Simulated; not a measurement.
# SnSSe/SnSSe (1T multilayer): band gap by G0W0 on PBE

Aim: the quasiparticle gap of SnSSe/SnSSe (1T multilayer), starting from PBE.

Calculated with an electronic-structure code; PBE, then G0W0 on it, plane waves, PAW.

### Step 1. The structure

The cell holds 6 atoms: 2 Sn, 2 S and 2 Se. Cell: a = 3.785 Å, b = 3.785 Å, c = 45.300 Å, α = 90.0°, β = 90.0°, γ = 120.0°. Regions: layer 1 (SnSSe), 3 atoms (1 Sn, 1 S and 1 Se); layer 2 (SnSSe), 3 atoms (1 Sn, 1 S and 1 Se). Vacuum lies along c.

The start is a generated structure, not a measured one. At the settings of the band run the largest force is still 0.10 eV/Å. The Coulomb interaction is cut off across the vacuum.

### Step 2. Relaxing the structure

The structure is relaxed first.

This step: DFT, PBE-D3(BJ), plane waves, PAW; PAW set soft_1.

File input.yaml:

```yaml
crystal:
  lattice:
    - [3.785, 0.0, 0.0]
    - [-1.8925, 3.2779061533, 0.0]
    - [0.0, 0.0, 45.3]
  atoms:
    - { symbol: Sn, position: [0.0, 0.0, 0.4332229581] }
    - { symbol: S, position: [0.3333333333, 0.6666666667, 0.4663355408] }
    - { symbol: Se, position: [0.6666666667, 0.3333333333, 0.4001103752] }
    - { symbol: Sn, position: [0.0, 0.0, 0.5667770419] }
    - { symbol: S, position: [0.3333333333, 0.6666666667, 0.5998896248] }
    - { symbol: Se, position: [0.6666666667, 0.3333333333, 0.5336644592] }
  periodic: [true, true, false]
kpoints:
  mp_grid: { grid: [6, 6, 1] }
hamiltonian:
  xc: pbe
  dispersion: d3bj
  pseudopotentials: { kind: paw, paw: { folder: soft_1 } }
scf:
  occupations: { method: fermi_dirac, width: 0.02 }
relax:
  f_tol: 0.01
  max_steps: 100
  cell: {}
```

The run is started by

```console
dft run input.yaml --threads 4 --pin off --max-ram 17510MiB --backend cpu --events-out ev --progress --plain --runs-dir out
```

Numbers of over 12 decimals in the logs are rounded to 6 here.

What it wrote:

```text
Engine: dft, aarch64-unknown-linux-gnu
Pseudopotentials: kind: paw
Pseudopotential: Sn, paw, valence charge 14, recommended cutoff 420 eV (normal), soft_1/Sn.paw
Pseudopotential: S, paw, valence charge 6, recommended cutoff 420 eV (normal), soft_1/S.paw
Pseudopotential: Se, paw, valence charge 16, recommended cutoff 420 eV (normal), soft_1/Se.paw
Functional definition: PBE
  parameter kappa = 0.804
  parameter beta = 0.066725
  exchange = pbe_x(kappa = kappa, mu = beta*pi^2/3)
  correlation = pbe_c(beta = beta)
Crystal: 6 atoms, lattice volume = 562.031 Å³
Basis set: ecut = 420 eV, 10987 PW (Γ), exchange–correlation on 54×54×640 points (8 copies of the dense FFT grid, shifted against one another)
Bands: 44, of which v1, the nominal top of the filled ones, is band 36 counted from 1 (35 counted from 0)
Symmetry: 6 space group operations
Space group: P3m1 (ITA 156), of the structure as read, at distance tolerance 8.3e-5 Å
k-points: 7 of 36 (time reversal used)
Non-local potential: Sn, projectors of the file, l = 0: 2, l = 1: 2, l = 2: 2, l = 3: 1
Non-local potential: S, projectors of the file, l = 0: 2, l = 1: 2, l = 2: 1
Non-local potential: Se, projectors of the file, l = 0: 2, l = 1: 2, l = 2: 3, l = 3: 1
PAW form: soft (Blöchl's): semilocal exchange-correlation on the pseudo side does not see the compensation charge
PAW one-centre angular grid: Sn, 590 points (default); XC on 64 Gauss nodes
PAW one-centre angular grid: S, 110 points (default); XC on 64 Gauss nodes
PAW one-centre angular grid: Se, 590 points (default); XC on 64 Gauss nodes
Initial density: superposition of atomic densities (neutral atoms: chi_scale 0, normalization atom)
Initial wavefunctions: pseudopotential atomic-orbital guess
Functional: x = pbe(κ = 0.804, μ = 0.219515), c = pbe(β = 0.066725)
SCF iter   1: F=—  HF=-24795.373916 eV  |F-HF|=—  |Δ(HF+E_count)|=         —  Δρ=1.86e-2  dr2=3.69e0  ethr=3.10e-3  ⟨swp⟩=16.4  Hψ=2006  notcnv=0
preconditioner: auto → Resta (q_TF=auto, 1.937 Å⁻¹)  ε∞=1.5  [insulator: Δε(μ)=1.504 eV  Ē_g=15.428 eV  σ=0.020 eV  W_gap=1.00  n_scr=56 (ndim 8)  ℏωp=11.3 eV  f_vac=0.719  D(μ)=0.00/eV (n_scr^D=0)  ε∞_Penn≈1.5  vacuum switching on, ρ_ref=1.7e-2 e/Å³]
SCF iter   2: F=—  HF=-24795.419895 eV  |F-HF|=—  |Δ(HF+E_count)|=   4.60e-2  Δρ=1.58e-2  dr2=4.87e1  ethr=3.10e-3  ⟨swp⟩=5.3  Hψ=709  notcnv=0  defer=17  recentre
preconditioner: auto → LDOS  [insulator: Δε(μ)=0.077 eV  Ē_g=9.284 eV  σ=0.020 eV  W_gap=0.68  n_scr=56 (ndim 8)  ℏωp=8.9 eV  f_vac=0.721  D(μ)=9.08/eV (n_scr^D=24)  ε∞_Penn≈1.9  β→1.0]
SCF iter   3: F=—  HF=-24794.845616 eV  |F-HF|=—  |Δ(HF+E_count)|=   5.74e-1  Δρ=1.23e-2  dr2=1.53e0  ethr=3.10e-3  ⟨swp⟩=4.1  Hψ=550  notcnv=0  defer=18
SCF iter   4: F=—  HF=-24794.656977 eV  |F-HF|=—  |Δ(HF+E_count)|=   1.89e-1  Δρ=4.64e-3  dr2=1.30e0  ethr=2.12e-3  ⟨swp⟩=3.7  Hψ=570  notcnv=0  defer=23
SCF iter   5: F=—  HF=-24794.502163 eV  |F-HF|=—  |Δ(HF+E_count)|=   1.55e-1  Δρ=1.76e-3  dr2=4.81e-2  ethr=1.80e-3  ⟨swp⟩=3.7  Hψ=445  notcnv=0  defer=23
SCF iter   6: F=—  HF=-24794.496398 eV  |F-HF|=—  |Δ(HF+E_count)|=   5.77e-3  Δρ=7.14e-4  dr2=4.12e-2  ethr=6.68e-5  ⟨swp⟩=4.4  Hψ=642  notcnv=0  defer=23
SCF iter   7: F=—  HF=-24794.495387 eV  |F-HF|=—  |Δ(HF+E_count)|=   1.01e-3  Δρ=4.28e-4  dr2=2.19e-2  ethr=5.72e-5  ⟨swp⟩=2.7  Hψ=325  notcnv=0  defer=23
SCF iter   8: F=—  HF=-24794.494274 eV  |F-HF|=—  |Δ(HF+E_count)|=   1.11e-3  Δρ=2.93e-4  dr2=1.45e-2  ethr=3.04e-5  ⟨swp⟩=2.6  Hψ=371  notcnv=0  defer=23
SCF iter   9: F=—  HF=-24794.493274 eV  |F-HF|=—  |Δ(HF+E_count)|=   1.00e-3  Δρ=1.98e-4  dr2=6.51e-3  ethr=2.01e-5  ⟨swp⟩=3.3  Hψ=420  notcnv=0  defer=20
SCF iter  10: F=—  HF=-24794.492211 eV  |F-HF|=—  |Δ(HF+E_count)|=   1.06e-3  Δρ=9.79e-5  dr2=1.67e-4  ethr=9.04e-6  ⟨swp⟩=4.1  Hψ=452  notcnv=0  defer=20
SCF iter  11: F=—  HF=-24794.492211 eV  |F-HF|=—  |Δ(HF+E_count)|=   1.32e-7  Δρ=4.44e-5  dr2=4.09e-5  ethr=2.32e-7  ⟨swp⟩=3.0  Hψ=570  notcnv=0  defer=20
SCF iter  12: F=—  HF=-24794.492270 eV  |F-HF|=—  |Δ(HF+E_count)|=   5.89e-5  Δρ=1.32e-5  dr2=1.81e-6  ethr=5.69e-8  ⟨swp⟩=2.9  Hψ=412  notcnv=0  defer=20
SCF iter  13: F=—  HF=-24794.492270 eV  |F-HF|=—  |Δ(HF+E_count)|=   9.31e-8  Δρ=4.90e-6  dr2=3.47e-7  ethr=2.51e-9  ⟨swp⟩=3.1  Hψ=591  notcnv=0  defer=20
SCF iter  14: F=-24794.492270 eV  HF=-24794.492270 eV  |F-HF|=5.07e-8  |Δ(HF+E_count)|=   1.02e-7  Δρ=1.65e-6  dr2=1.19e-8  ethr=1.39e-10  ⟨swp⟩=7.7  Hψ=1349  notcnv=0
SCF 1 converged in 14 iterations: F = -24794.492270 eV  dr2 = 1.19e-8
  greatest PAW one-centre occupation: 1.000 electrons in one spin orbital (limit 2), on the Se atom at site 5 (counted from 0), in its partial waves of l = 2
relax step   1: F+E_penalty+E_count = -24794.49227033 eV  Δ(F+E_penalty+E_count) = +0.000e0 eV  max|allowed force component| = 1.357e0 eV/Å  Δτ_max = 0.0000 Å  P = -0.203 N/m  Ω = 562.031 Å³  fix = [c, alpha, beta]  reactions: c -0.000 N/m  (14 SCF iters, dr2 threshold 1.00e-7 eV, accepted)
[...]
relax step   2: F+E_penalty+E_count = -24794.36333820 eV  Δ(F+E_penalty+E_count) = +1.289e-1 eV  max|allowed force component| = 1.729e0 eV/Å  Δτ_max = 0.1944 Å  P = -0.879 N/m  Ω = 550.834 Å³  energy of the carried Pulay correction = +2.190e-4 eV  fix = [c, alpha, beta]  (12 SCF iters, dr2 threshold 6.00e-7 eV, rejected (line search))
[...]
relax step   3: F+E_penalty+E_count = -24794.62342377 eV  Δ(F+E_penalty+E_count) = -1.312e-1 eV  max|allowed force component| = 8.319e-2 eV/Å  Δτ_max = 0.0929 Å  P = -0.867 N/m  Ω = 556.952 Å³  energy of the carried Pulay correction = +9.882e-5 eV  fix = [c, alpha, beta]  reactions: c -0.000 N/m  (15 SCF iters, accepted)
[...]
relax step   4: F+E_penalty+E_count = -24794.62503794 eV  Δ(F+E_penalty+E_count) = -1.614e-3 eV  max|allowed force component| = 1.175e-1 eV/Å  Δτ_max = 0.0974 Å  P = +0.051 N/m  Ω = 551.891 Å³  energy of the carried Pulay correction = +1.982e-4 eV  fix = [c, alpha, beta]  reactions: c +0.000 N/m  (8 SCF iters, dr2 threshold 5.18e-7 eV, accepted)
[...]
relax step   5: F+E_penalty+E_count = -24794.62562898 eV  Δ(F+E_penalty+E_count) = -5.910e-4 eV  max|allowed force component| = 1.248e-1 eV/Å  Δτ_max = 0.0344 Å  P = +0.197 N/m  Ω = 553.951 Å³  energy of the carried Pulay correction = +1.576e-4 eV  fix = [c, alpha, beta]  reactions: c +0.000 N/m  (7 SCF iters, dr2 threshold 6.00e-7 eV, accepted)
[...]
relax step   6: F+E_penalty+E_count = -24794.62804407 eV  Δ(F+E_penalty+E_count) = -2.415e-3 eV  max|allowed force component| = 6.601e-3 eV/Å  Δτ_max = 0.0426 Å  P = -0.028 N/m  Ω = 552.807 Å³  energy of the carried Pulay correction = +1.801e-4 eV  fix = [c, alpha, beta]  reactions: c -0.000 N/m  (7 SCF iters, dr2 threshold 6.00e-7 eV, accepted)
[...]
relax step   7: F+E_penalty+E_count = -24794.62787077 eV  Δ(F+E_penalty+E_count) = +1.733e-4 eV  max|allowed force component| = 6.425e-3 eV/Å  Δτ_max = 0.0000 Å  P = -0.029 N/m  Ω = 552.807 Å³  fix = [c, alpha, beta]  reactions: c -0.000 N/m  stress off target by 2.90e-2 N/m on what of the cell is left free  SCF on the basis re-selected at this cell (its energy is not comparable with the rows above)  (9 SCF iters)
basis re-selected at this cell: Δ(F+E_penalty+E_count) = +1.733e-4 eV, ΔP = -0.001 N/m vs the last step (what re-selecting the basis moved, of the pressure what is left beyond the Pulay correction that the steps carried, after the strain that the cell walked since its last selection, with what the two solves' SCF thresholds leave and, on support functions, any second-order correction that the steps lacked; it is no m [...]
SCF converged after 9 iterations
Free energy (F): -24794.627871 eV
Harris-Foulkes:  -24794.627871 eV  (|F-HF|=4.62e-10)
Internal energy: -24794.627871 eV  (E = F + TS)
E sigma→0 (E₀):  -24794.627871 eV
Fermi energy:    -5.711594 eV
--- Per-component energies (eV) ---
  E_band       = -1960.809928
  E_kinetic    = 768.238025
  E_local      = -302253.373772  (includes V_loc(G=0)·N_el)
  E_nonlocal   = -349.526720
  E_hartree    = 150713.537617
  E_xc         = -597.539392
  E_vxc        = -504.085647  (∫ρ·V_xc dr)
  E_paw        = -14220.597203  (= ΣΔE_a)
  E_vpaw       = -1049.136674  (= ΣTr[D̂ρ^β])
  E_aug_tail   = -0.000167  (compensation charges beyond the density's cutoff)
  E_ewald      = 141146.385624
  E_disp       = -1.751883  (pairwise vdW)
  E_smearing   = -0.000000  (= −TS)
  E_closure    = -0.000000  (closes the sum)
  Σ components = -24794.627871   (vs F -24794.627871, Δ=0.00e0)
--- Forces (eV/Å), atoms counted from 1 ---
  atom   1  Sn    -0.00000000     0.00000000     0.00642547
  atom   2  S     -0.00000000    -0.00000000    -0.00570147
  atom   3  Se     0.00000000     0.00000000     0.00082503
  atom   4  Sn     0.00000000     0.00000000     0.00479420
  atom   5  S     -0.00000000    -0.00000000    -0.00596687
  atom   6  Se     0.00000000     0.00000000    -0.00037614
  max |Σ_I F_I| component: 2.27e-7 eV/Å
--- 2D stress c σ (N/m, compression-positive) ---
       -0.028963       0.000000      -0.000000
        0.000000      -0.028963      -0.000000
       -0.000000      -0.000000      -0.000000
  P = ½ c Tr σ = -0.0290 N/m
--- Relaxed structure (6 steps of the walk, 5 accepted, 1 SCFs on fresh bases) ---
  F+E_penalty+E_count = -24794.62787077 eV   max|allowed force component| = 6.425e-3 eV/Å   (the final SCF, on the basis selected at the relaxed cell)
  cell:  # Å, volume = 552.8071 Å³
    - [3.753811, -1.1542323327308438e-18, 0]
    - [-1.876905, 3.250896, 0]
    - [0, 0, 45.3]
  atoms:
    - { symbol: Sn, position: [3.668207680284656e-18, 0, 0.435984] }
    - { symbol: S, position: [0.333333, 0.666667, 0.468213] }
    - { symbol: Se, position: [0.666667, 0.333333, 0.400328] }
    - { symbol: Sn, position: [-6.512050547716631e-19, 0, 0.566287] }
    - { symbol: S, position: [0.333333, 0.666667, 0.598519] }
    - { symbol: Se, position: [0.666667, 0.333333, 0.530670] }
```

Wall time 38 s (4 threads of Arm Neoverse V1, shared host); peak memory 0.95 GiB; 2.4 min of CPU time.

Step by step:

```csv
step,energy less that of the first step (eV),largest force component (eV/Å),volume (Å³)
1,0.0000,1.3572,562.03
2,0.1289,1.7292,550.83
3,-0.1312,0.0832,556.95
4,-0.1328,0.1175,551.89
5,-0.1334,0.1248,553.95
6,-0.1358,0.0066,552.81
7*,-0.1356,0.0064,552.81
```

Relaxation steps marked * repeat the geometry before them on a plane-wave basis chosen anew for their cell, so energy and pressure can jump there. Relaxation step 2 was tried and not accepted.

The run keeps the 6 symmetry operations that it works with, so distortions that break them were not tested.

```csv
cell as run,before,after,change
a (Å),3.785,3.754,-0.8 %
b (Å),3.785,3.754,-0.8 %
```

The atoms that moved most (Å, along periodic axes as changes of fractional coordinates times the final cell, across vacuum about the mean position):

```csv
atom,dx,dy,dz,length
Se6,0.000,0.000,-0.136,0.136
Sn1,0.000,0.000,0.125,0.125
S2,0.000,0.000,0.085,0.085
S5,0.000,0.000,-0.062,0.062
Sn4,0.000,0.000,-0.022,0.022
Se3,0.000,0.000,0.010,0.010
```

Final coordinates:

```xyz
6
Lattice="3.7538 0.0000 0.0000 -1.8769 3.2509 0.0000 0.0000 0.0000 45.3000" Properties=species:S:1:pos:R:3
Sn    0.0000    0.0000   19.7501
S     0.0000    2.1673   21.2100
Se    1.8769    1.0836   18.1349
Sn    0.0000    0.0000   25.6528
S     0.0000    2.1673   27.1129
Se    1.8769    1.0836   24.0394
```

### Step 3. The PBE band structure

Levels along a band path and on the mesh show where this functional puts the band edges.

This step: DFT, PBE, plane waves, PAW; PAW set soft_1.

The cell differs from the one that the last finished run ended in (c 45.300 → 41.200 Å).

File input.yaml:

```yaml
crystal:
  lattice:
    - [3.7538107982, 0.0, 0.0]
    - [-1.8769053991, 3.2508955122, 0.0]
    - [0.0, 0.0, 41.2]
  atoms:
    - { symbol: Sn, position: [0.0, 0.0, 0.4302469674] }
    - { symbol: S, position: [0.3333333333, 0.6666666667, 0.4656831609] }
    - { symbol: Se, position: [0.6666666667, 0.3333333333, 0.391043092] }
    - { symbol: Sn, position: [0.0, 0.0, 0.5735173922] }
    - { symbol: S, position: [0.3333333333, 0.6666666667, 0.608956908] }
    - { symbol: Se, position: [0.6666666667, 0.3333333333, 0.5343560143] }
  periodic: [true, true, false]
kpoints:
  mp_grid: { grid: [6, 6, 1] }
  band_path:
    path:
      - [0, 0, 0]
      - [0.5, 0, 0]
      - [0.3333333333333, 0.3333333333333, 0]
      - [0, 0, 0]
    npoints: 10
hamiltonian:
  xc: pbe
  pseudopotentials: { kind: paw, paw: { folder: soft_1 } }
scf:
  occupations: { method: fermi_dirac, width: 0.02 }
  n_extra_bands: 6
output:
  eigenvalues: true
  forces: true
  stress: true
  write_density: true
  write_potential: true
  elf: true
  volumetric_format: npy
```

What it wrote:

```text
[...]
Crystal: 6 atoms, lattice volume = 502.774 Å³
Basis set: ecut = 420 eV, 9893 PW (Γ), exchange–correlation on 54×54×576 points (8 copies of the dense FFT grid, shifted against one another)
Bands: 42, of which v1, the nominal top of the filled ones, is band 36 counted from 1 (35 counted from 0)
Symmetry: 6 space group operations
[...]
k-points: 7 of 36 (time reversal used)
[...]
SCF iter   1: F=—  HF=-24793.673367 eV  |F-HF|=—  |Δ(HF+E_count)|=         —  Δρ=1.91e-2  dr2=2.99e0  ethr=3.10e-3  ⟨swp⟩=17.9  Hψ=1951  notcnv=0
[...]
SCF iter  13: F=-24792.875986 eV  HF=-24792.875986 eV  |F-HF|=1.92e-8  |Δ(HF+E_count)|=   1.70e-7  Δρ=2.18e-6  dr2=4.42e-8  ethr=1.39e-10  ⟨swp⟩=26.1  Hψ=3333  notcnv=0
SCF 1 converged in 13 iterations: F = -24792.875986 eV  dr2 = 4.42e-8
[...]
NSCF: frozen V_eff on 31 k-points
SCF converged after 13 iterations
Free energy (F): -24792.875986 eV
[...]
Internal energy: -24792.875986 eV  (E = F + TS)
E sigma→0 (E₀):  -24792.875986 eV
Fermi energy:    -5.711692 eV
[...]
--- Forces (eV/Å), atoms counted from 1 ---
  atom   1  Sn    -0.00000000    -0.00000000    -0.06157628
  atom   2  S      0.00000000     0.00000000    -0.02361267
  atom   3  Se    -0.00000000    -0.00000000    -0.09621806
  atom   4  Sn     0.00000000    -0.00000000     0.07094405
  atom   5  S      0.00000000     0.00000000     0.08072700
  atom   6  Se     0.00000000    -0.00000000     0.02972924
  max |Σ_I F_I| component: 6.72e-6 eV/Å
--- 2D stress c σ (N/m, compression-positive) ---
        2.382541       0.000000       0.000000
        0.000000       2.382541       0.000000
        0.000000       0.000000       0.000000
  P = ½ c Tr σ = 2.3825 N/m
--- Band table (eV; the first three rows and the last of 7) ---
  k-point 0: bands = [... 32 lower, -6.2835, -6.2835, -6.1163, -6.1163, -4.6999, -3.9077, -2.9820, -2.7161, ... 2 higher]
  k-point 1: bands = [... 32 lower, -7.3092, -6.5491, -6.3871, -6.1636, -4.0117, -3.6982, -2.2188, -1.8500 (-1.8500°), ... 2 higher]
  k-point 2: bands = [... 32 lower, -7.2343, -6.7281, -6.6599, -6.3711, -4.8778, -4.4979, -1.9829, -1.6683, ... 2 higher]
  k-point 6: bands = [... 32 lower, -7.5737, -7.4116, -6.8465, -6.7221, -4.5350, -3.8688, -1.1267, -1.0187, ... 2 higher]
  ° read free of the cell's end (the report's vacuum.weakly_bound_levels)
```

Wall time 17 s (4 threads); peak memory 1 GiB.

Numbers from this step:

* filled bands: 36
* gap: 0.8119 eV
* valence top at: k = (0.050, 0.000, 0.000)
* conduction bottom at: M
* least direct gap: 1.180 eV
* cell height: 41.2 Å
* thickness between outer atoms: 8.978 Å
* ionisation potential (top face): 6.382 eV
* electron affinity (top face): 5.570 eV

Over mesh and path the gap is 0.812 eV, from k = (0.050, 0.000, 0.000) to k = (0.500, 0.000, 0.000). The least direct gap found is 1.180 eV, at k = (0.500, 0.000, 0.000).

Electronic bands along the path, in eV, zero at the top of the highest nominally filled band:

```csv
point,band 33,band 34,band 35,band 36,band 37,band 38,band 39,band 40
Γ,-0.17,-0.17,0.00,0.00,1.42,2.21,3.13,3.40
halfway,-1.26,-0.48,-0.41,-0.14,1.69,2.13,4.07,4.50
M,-1.13,-0.78,-0.68,-0.37,0.81,1.12,4.00,4.30
halfway,-1.29,-1.18,-0.80,-0.58,1.54,1.77,4.89,5.10
K,-1.46,-1.30,-0.73,-0.61,1.58,2.25,4.99,5.10
halfway,-1.24,-1.12,-0.64,-0.28,2.11,2.31,4.74,4.93
Γ,-0.17,-0.17,0.00,0.00,1.42,2.21,3.13,3.40
```

ELF in the ca plane at fractional y = 0.000, with atoms of Sn within 0.2 Å of it. It is the smooth field of the valence electrons, not physical close to the nuclei.

Ten even steps from '0' (0.00) to '9' (0.74), each cell a mean:
```
00000000000000000000233100132100000013310013
00000000000000000112343322333210001234332233
00000000000000012456765333456641014677543335
00000000000000024789986423579973027998743247
00000000000000136899997312589984028999742247
00000000000000135899997422589983027999742247
00000000000000013578886433468762015788643346
00000000000000001234554333344421002455433334
00000000000000000001233201232100000123320023
00000000000000000000133000132100000012310003
```
Columns run along c (16.0 Å, from fractional 0.22 to 0.60 of the cell), rows up along a (3.8 Å). Atoms in or near the plane, at fractional coordinates: Sn at (0.43, 0.00), Sn at (0.57, 0.00).

Valence density in the ca plane at fractional y = 0.000, with atoms of Sn within 0.2 Å of it. It is the smooth field of the valence electrons, not physical close to the nuclei.

Ten steps, logarithmic in the rise over the least value, from '0' (0 e/Å³) to '9' (12 e/Å³), each cell a mean:
```
00000000000000001368985210000000125898631000
00000000000000011246763211000001123566421100
00000000000000122223332221100011222333222110
00000000000001222222122222100112222212222210
00000000000001233221112222110122322111222211
00000000000001222221112222110122322111222211
00000000000001122222222221100112222222222210
00000000000000112234543211000011123454321100
00000000000000011257874210000001124787521000
00000000000000001369995210000000125899631000
```
Columns run along c (16.0 Å, from fractional 0.25 to 0.64 of the cell), rows up along a (3.8 Å). Atoms in or near the plane, at fractional coordinates: Sn at (0.43, 0.00), Sn at (0.57, 0.00).

(Continued in part 2 of 2.)

[Paths, hosts, dates, memory and timing lines, banners, echoed tables and standing remarks are left out of the program output.]

[Logs are printed without paths, hosts, clocks, repeated set-up lines and the standing remarks that a program may print on its own settings, such as how far it seeks lower states.]

[Runs of the session that timed out or met a known fault of the program may be left out.]

[Cells called generated may have been cut or substituted from an entry of the Crystallography Open Database or the Materials Project.]

[Hosts, paths, dates, database ids (printed as entryN), source tags and the programs' standing remarks are cut or masked in the printed files.]
